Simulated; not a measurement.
## How the smearing shapes the phonons of YZn (Pm-3m)

Aim: see how the phonons of YZn (Pm-3m) along the first symmetry line respond to the electronic smearing.

Method: DFT PBEsol, scalar-relativistic, plane waves, PAW.

### 1. Set-up

The structure is cubic, space group Pm-3m (No. 221). The conventional cell has a = 3.560 Å, b = 3.560 Å, c = 3.560 Å, α = 90.00°, β = 90.00°, γ = 90.00°. Y has 8 Zn at 3.08 Å nearest. Nearest to Zn lie 8 Y at 3.08 Å. Farther neighbours are not listed.

Coordinates:

```
Y Zn
1.0
     3.56000    0.00000    0.00000
     0.00000    3.56000    0.00000
     0.00000    0.00000    3.56000
Y Zn
1 1
Direct
  0.00000 0.00000 0.00000
  0.50000 0.50000 0.50000
```

### 2. Relaxing cell and atoms

Lattice constant and positions set the bands and the force constants, so the cell is relaxed first.

Contents of input.yaml:

```yaml
crystal:
  lattice:
    - [3.56, 0.0, 0.0]
    - [0.0, 3.56, 0.0]
    - [0.0, 0.0, 3.56]
  atoms:
    - { symbol: "Y", position: [0.0, 0.0, 0.0] }
    - { symbol: Zn, position: [0.5, 0.5, 0.5] }
kpoints:
  mp_grid: { grid: [8, 8, 8] }
hamiltonian:
  xc: pbesol
scf:
  occupations: { method: gaussian, width: 0.1 }
output:
  forces: true
  stress: true
  eigenvalues: true
relax:
  adjacent_minimum: "off"
  f_tol: 0.005
  max_steps: 80
  cell: { stress_tol: 0.05 }
```

Started as:

```bash
$ dft run input.yaml --threads 4 --pin off --max-ram 8192MiB --backend cpu --events-out ev --progress --plain --runs-dir out
```

Numbers of over 12 decimals in the logs are rounded to 6 here.

Log:

```text
[the first part of the log is left out]
  E_xc         = -308.977109
  E_vxc        = -252.633291  (∫ρ·V_xc dr)
  E_paw        = -4559.111062  (= ΣΔE_a)
  E_vpaw       = -441.989827  (= ΣTr[D̂ρ^β])
  E_aug_tail   = -0.000358  (compensation charges beyond the density's cutoff)
  E_ewald      = -1969.002888
  E_core_change = 0.946128  (= ΣΔE_core)
  E_smearing   = -0.014595  (= −TS)
  E_closure    = -0.000000  (closes the sum)
  Σ components = -7076.699156   (vs F -7076.699156, Δ=0.00e0)
--- Forces (eV/Å), atoms counted from 1 ---
  atom   1  Y     -0.00000000     0.00000000    -0.00000000
  atom   2  Zn     0.00000000    -0.00000000    -0.00000000
  max |Σ_I F_I| component: 1.23e-29 eV/Å
--- Stress (GPa, compression-positive) ---
       -0.039750      -0.000000       0.000000
       -0.000000      -0.039750      -0.000000
        0.000000      -0.000000      -0.039750
  P = ⅓ Tr σ = -0.0397 GPa (-0.397 kbar)
--- Band table (eV; the first three rows and the last of 35) ---
  k-point 0: bands = ["-31.7265", "-11.6028", "-11.6028", "-11.6028", "3.5975", "3.6616", "3.6616", "3.8779", "3.8779", "3.8779", "10.6959", "10.6959", "15.2088", "15.2088", "15.2088", "15.6004"]
  k-point 1: bands = ["-31.7222", "-11.6634", "-11.5978", "-11.5978", "3.6727", "3.6906", "3.8404", "3.8731", "3.8731", "3.8812", "10.6331", "10.7522", "14.1026", "14.1026", "14.9657", "15.2260"]
  k-point 2: bands = ["-31.7120", "-11.8064", "-11.5856", "-11.5856", "3.6993", "3.7613", "3.8619", "3.8619", "3.8893", "4.5313", "9.9738", "10.8992", "13.0851", "13.0851", "14.7164", "15.2681"]
  k-point 34: bands = ["-31.6422", "-11.8868", "-11.8868", "-11.8868", "3.7798", "3.7798", "3.7798", "4.0324", "4.0324", "8.7776", "8.7776", "8.7776", "10.3583", "16.1786", "16.1786", "16.1786"]
--- Relaxed structure (3 steps of the walk, 3 accepted, 1 SCFs on fresh bases) ---
  F+E_penalty+E_count = -7076.69915588 eV   max|allowed force component| = 6.492e-30 eV/Å   (the final SCF, on the basis selected at the relaxed cell)
  cell:  # Å, volume = 43.7431 Å³
    - [3.523465, 0, 0]
    - [0, 3.523465, 0.0]
    - [0, 0.0, 3.523465]
  atoms:
    - { symbol: Y, position: [0, 0, 0] }
    - { symbol: Zn, position: [0.5, 0.5, 0.5] }
```

Elapsed: 1.8 s, on 4 threads of Arm Neoverse V2, shared host; peak memory 0.34 GiB.

The steps of the relaxation:

```
step  energy less that of the first step (eV)  largest force component (eV/Å)  pressure (GPa)  volume (Å³)
   1                                   0.0000                          0.0000           -1.98        45.12
   2                                  -0.0077                          0.0000            0.89        43.15
   3                                  -0.0091                          0.0000           -0.04        43.74
   4                                  -0.0089                          0.0000           -0.04        43.74
```

The log counts 1 steps on a newly chosen plane-wave basis, not all of them marked here; energy and pressure can jump at such steps.

```
conventional cell, symmetrised  before  after  change
                         a (Å)   3.560  3.523  -1.0 %
                         b (Å)   3.560  3.523  -1.0 %
                         c (Å)   3.560  3.523  -1.0 %
              volume (Å³/atom)   22.56  21.87  -3.0 %
```

The relaxed structure:

```
Y Zn
1.0
     3.52346    0.00000    0.00000
     0.00000    3.52346    0.00000
     0.00000    0.00000    3.52346
Y Zn
1 1
Direct
  0.00000 0.00000 0.00000
  0.50000 0.50000 0.50000
```

This step gave:

```yaml
pressure: -0.03975 GPa
volume_per_atom: 21.87 Å³
metallic_on_mesh: yes
gap_on_the_k_mesh: 0 eV
```

The largest force is now zero by symmetry and the largest stress component 0.040 GPa, small enough for phonons.

### 3. Wavevectors along a line: Fermi–Dirac smearing of 0.1 eV

The smearing blurs the Fermi surface that screens the phonons; a Fermi–Dirac width is an electronic temperature.

Contents of input.yaml:

```yaml
crystal:
  lattice:
    - [3.5234649565, 0.0, 0.0]
    - [0.0, 3.5234649565, 0.0]
    - [0.0, 0.0, 3.5234649565]
  atoms:
    - { symbol: "Y", position: [0.0, 0.0, 0.0] }
    - { symbol: Zn, position: [0.5, 0.5, 0.5] }
kpoints:
  mp_grid: { grid: [16, 16, 16] }
hamiltonian:
  xc: pbesol
scf:
  occupations: { method: fermi_dirac, width: 0.1 }
output:
  eigenvalues: true
phonons:
  method: dfpt
  qpoints:
    - [0, 0, 0]
    - [0.0, 0.0625, 0.0]
    - [0.0, 0.1875, 0.0]
    - [0.0, 0.3125, 0.0]
    - [0.0, 0.4375, 0.0]
```

Log:

```text
[...]
Crystal: 2 atoms, lattice volume = 43.743 Å³
Basis set: ecut = 420 eV, 847 PW (Γ), exchange–correlation on 48×48×48 points (8 copies of the dense FFT grid, shifted against one another)
Bands: 16, of which v1, the nominal top of the filled ones, is band 12 counted from 1 (11 counted from 0)
Symmetry: 48 space group operations
k-points: 165 of 4096
[...]
SCF iter   1: F=—  HF=-7076.734819 eV  |F-HF|=—  |Δ(HF+E_count)|=         —  Δρ=3.70e-3  dr2=4.67e-3  ethr=1.77e-3  ⟨swp⟩=5.3  Hψ=12552  notcnv=0
[...]
SCF iter   9: F=-7076.732731 eV  HF=-7076.732731 eV  |F-HF|=2.73e-12  |Δ(HF+E_count)|=  3.46e-11  Δρ=1.31e-7  dr2=3.89e-12  ethr=1.00e-12  ⟨swp⟩=4.0  Hψ=12460  notcnv=0
SCF 1 converged in 9 iterations: F = -7076.732731 eV  dr2 = 3.89e-12
[...]
NSCF: frozen V_eff on 165 k-points
[...]
DFPT response loops at q = (0, 0, 0) (fractional): preconditioner auto → Kerker (q_TF=auto, 2.451 Å⁻¹) (partly filled bands, converged f_vac=0.000); β = 1.00, the filter's whole step (`scf.mixing.beta` (0.50) is not read by the response loops under this deck's `scf.mixing.preconditioner`; to damp them name `kerker` or `kerker_dos`, under which they read `scf.mixing.beta`, and type it under 1.00, their step now; both keys bind the ground state too); Broyden in place of MSR1
[...]
SCF converged after 9 iterations
Free energy (F): -7076.732731 eV
[...]
Internal energy: -7076.665141 eV  (E = F + TS)
E sigma→0 (E₀):  -7076.698936 eV
Entropy (-TS):   -0.067590 eV (-33.795 meV/atom)
Fermi energy:    10.756851 eV
[...]
--- Band table (eV; the first three rows and the last of 165) ---
  k-point 0: bands = [... 8 lower, 3.8697, 3.8697, 10.7013, 10.7013, 15.2174, 15.2174, 15.2174, 15.5984]
  k-point 1: bands = [... 8 lower, 3.8684, 3.8705, 10.6952, 10.7157, 14.7125, 14.7125, 15.2218, 15.3887]
  k-point 2: bands = [... 8 lower, 3.8649, 3.8730, 10.6377, 10.7578, 14.1069, 14.1069, 14.9651, 15.2346]
  k-point 164: bands = [... 8 lower, 4.0237, 8.7785, 8.7785, 8.7785, 10.3528, 16.1810, 16.1810, 16.1810]
--- Phonons (Γ-DFPT): 2 representative perturbations + reference (Σ response iterations 7) ---
  ASR residual: 3.309e-4 → 0.000e0 eV/Å²; symmetrization residual: 5.290e-7 eV/Å²
  ASR residual per site (eV/Å²): 3.31e-4 6.33e-5
  Γ frequencies (cm⁻¹): 0.00 0.00 0.00 147.67 147.67 147.67
  non-analytic LO–TO correction: not included (Born effective charges unavailable; polar crystals: no LO–TO splitting at Γ)
--- Phonons (arbitrary-q DFPT): 5 explicit q-points ---
  q = [0, 0, 0] (of the zone-centre solve; hermiticity 3.50e-7, symmetrization 1.58e-12): -0.00 -0.00 -0.00 147.67 147.67 147.67
  q = [0, 0.0625, 0] (4 solved perturbations in 4032 linear systems a pass and spin channel, the states on 1296 of 4096 k-point pairs; hermiticity 4.26e-7, symmetrization 2.00e-11): 16.60 16.60 23.75 147.02 147.02 147.74
[...]
sum rule: each row above includes the acoustic sum rule's correction from the zone centre's row sums; it moved no ω² by more than (1.01 cm⁻¹)²
```

Wall time 4 min (4 threads); peak memory 2.5 GiB.

In the SCF lines HF is the Harris–Foulkes energy and dr2 the Hartree energy of the density residual, in eV; the loop may stop once dr2 is under the threshold and the program's other checks hold. Hψ counts applications of the Hamiltonian.

Each wavevector solved by linear response. Table of frequency by |q| along the line:

```
|q| along the line (Å⁻¹)  mode 1 = mode 2 (cm⁻¹)  mode 3 (cm⁻¹)  mode 4 = mode 5 (cm⁻¹)  mode 6 (cm⁻¹)
                   0.000                       0              0                     148            148
                   0.112                    16.6           23.8                     147            148
                   0.334                    48.5           66.4                     143            147
                   0.557                    78.0           95.4                     135            146
                   0.780                     102            106                     125            146
```

### 4. Wavevectors along a line: Fermi–Dirac smearing of 0.25 eV

Each wavevector is solved by itself, so no interpolation smooths a dip of the branch.

input.yaml, as its differences from that of step 3:

```diff
@@ -13,3 +13,3 @@
 scf:
-  occupations: { method: fermi_dirac, width: 0.1 }
+  occupations: { method: fermi_dirac, width: 0.25 }
 output:
```

Wider smearing eases the sum over k-points of a metal but moves the result away from its zero-temperature value.

Log:

```text
band count auto-derived: 17 (N_el = 23.0; filled up to band 12; 16 by the electrons, moments and atoms)
[...]
Crystal: 2 atoms, lattice volume = 43.743 Å³
Basis set: ecut = 420 eV, 847 PW (Γ), exchange–correlation on 48×48×48 points (8 copies of the dense FFT grid, shifted against one another)
Bands: 17, of which v1, the nominal top of the filled ones, is band 12 counted from 1 (11 counted from 0)
Symmetry: 48 space group operations
k-points: 165 of 4096
[...]
SCF iter   1: F=—  HF=-7076.883352 eV  |F-HF|=—  |Δ(HF+E_count)|=         —  Δρ=4.49e-3  dr2=1.03e-2  ethr=1.77e-3  ⟨swp⟩=5.0  Hψ=12819  notcnv=0
[...]
SCF iter   9: F=-7076.879945 eV  HF=-7076.879945 eV  |F-HF|=9.09e-13  |Δ(HF+E_count)|=    0.00e0  Δρ=2.36e-8  dr2=8.59e-14  ethr=1.00e-12  ⟨swp⟩=5.0  Hψ=10933  notcnv=0
SCF 1 converged in 9 iterations: F = -7076.879945 eV  dr2 = 8.59e-14
[...]
SCF converged after 9 iterations
Free energy (F): -7076.879945 eV
[...]
Internal energy: -7076.561758 eV  (E = F + TS)
E sigma→0 (E₀):  -7076.720852 eV
Entropy (-TS):   -0.318187 eV (-159.094 meV/atom)
Fermi energy:    10.762531 eV
[...]
--- Band table (eV; the first three rows and the last of 165) ---
  k-point 0: bands = [... 8 lower, 3.8402, 3.8402, 10.7200, 10.7200, 15.2505, 15.2505, 15.2505, 15.5896, ... 1 higher]
  k-point 1: bands = [... 8 lower, 3.8389, 3.8410, 10.7132, 10.7346, 14.7308, 14.7308, 15.2550, 15.3813, ... 1 higher]
  k-point 2: bands = [... 8 lower, 3.8355, 3.8435, 10.6530, 10.7771, 14.1233, 14.1233, 14.9617, 15.2679, ... 1 higher]
  k-point 164: bands = [... 8 lower, 3.9932, 8.7818, 8.7818, 8.7818, 10.3299, 16.1887, 16.1887, 16.1887, ... 1 higher]
[...]
ASR residual: 1.110e-3 → 0.000e0 eV/Å²; symmetrization residual: 4.756e-7 eV/Å²
  ASR residual per site (eV/Å²): 1.11e-3 3.32e-5
  Γ frequencies (cm⁻¹): 0.00 0.00 0.00 148.67 148.67 148.67
[...]
--- Phonons (arbitrary-q DFPT): 5 explicit q-points ---
[...]
```

Run time: 4.2 min. Hardware: 4 threads; peak memory 2.4 GiB.

Each wavevector solved by linear response. Table of frequency by |q| along the line:

```
|q| along the line (Å⁻¹)  mode 1 = mode 2 (cm⁻¹)  mode 3 (cm⁻¹)  mode 4 = mode 5 (cm⁻¹)  mode 6 (cm⁻¹)
                   0.000                       0              0                     149            149
                   0.112                    16.9           23.7                     148            149
                   0.334                    49.2           66.3                     144            150
                   0.557                    78.3           96.3                     136            151
                   0.780                     102            110                     125            152
```

Against step 3 (now smearing width 0.25 eV), the free energy moves by -73.6 meV an atom.

### 5. Wavevectors along a line: Fermi–Dirac smearing of 0.04 eV

The smearing blurs the Fermi surface that screens the phonons; a Fermi–Dirac width is an electronic temperature.

input.yaml, as its differences from that of step 4:

```diff
@@ -13,3 +13,3 @@
 scf:
-  occupations: { method: fermi_dirac, width: 0.25 }
+  occupations: { method: fermi_dirac, width: 0.04 }
 output:
```

Narrower smearing comes nearer the zero-temperature value but asks more of the mesh.

Log:

```text
[...]
Crystal: 2 atoms, lattice volume = 43.743 Å³
Basis set: ecut = 420 eV, 847 PW (Γ), exchange–correlation on 48×48×48 points (8 copies of the dense FFT grid, shifted against one another)
Bands: 16, of which v1, the nominal top of the filled ones, is band 12 counted from 1 (11 counted from 0)
Symmetry: 48 space group operations
k-points: 165 of 4096
[...]
SCF iter   1: F=—  HF=-7076.703620 eV  |F-HF|=—  |Δ(HF+E_count)|=         —  Δρ=3.62e-3  dr2=3.85e-3  ethr=1.77e-3  ⟨swp⟩=5.9  Hψ=12928  notcnv=0
[...]
SCF iter   9: F=-7076.701696 eV  HF=-7076.701696 eV  |F-HF|=0.00e0  |Δ(HF+E_count)|=  1.09e-11  Δρ=4.33e-8  dr2=2.42e-13  ethr=1.00e-12  ⟨swp⟩=5.2  Hψ=10492  notcnv=0
SCF 1 converged in 9 iterations: F = -7076.701696 eV  dr2 = 2.42e-13
[...]
SCF converged after 9 iterations
Free energy (F): -7076.701696 eV
[...]
Internal energy: -7076.688341 eV  (E = F + TS)
E sigma→0 (E₀):  -7076.695019 eV
Entropy (-TS):   -0.013356 eV (-6.678 meV/atom)
Fermi energy:    10.757775 eV
[...]
--- Band table (eV; the first three rows and the last of 165) ---
  k-point 0: bands = [... 8 lower, 3.8792, 3.8792, 10.6947, 10.6947, 15.2062, 15.2062, 15.2062, 15.6012]
  k-point 1: bands = [... 8 lower, 3.8780, 3.8801, 10.6889, 10.7091, 14.7062, 14.7062, 15.2106, 15.3911]
  k-point 2: bands = [... 8 lower, 3.8745, 3.8826, 10.6322, 10.7510, 14.1013, 14.1013, 14.9661, 15.2233]
  k-point 164: bands = [... 8 lower, 4.0336, 8.7774, 8.7774, 8.7774, 10.3603, 16.1783, 16.1783, 16.1783]
[...]
ASR residual: 1.793e-4 → 0.000e0 eV/Å²; symmetrization residual: 8.468e-8 eV/Å²
  ASR residual per site (eV/Å²): 1.79e-4 4.35e-7
  Γ frequencies (cm⁻¹): 0.00 0.00 0.00 147.37 147.37 147.37
[...]
--- Phonons (arbitrary-q DFPT): 5 explicit q-points ---
[...]
```

The job ended after 3.9 min (4 threads; peak memory 2.3 GiB).

(Part 1 of 2 ends here.)

[Logs are printed without paths, hosts, clocks, repeated set-up lines and the standing remarks that a program may print on its own settings, such as how far it seeks lower states.]

[Hosts, paths, dates, database ids (printed as entryN), source tags and the programs' standing remarks are cut or masked in the printed files.]
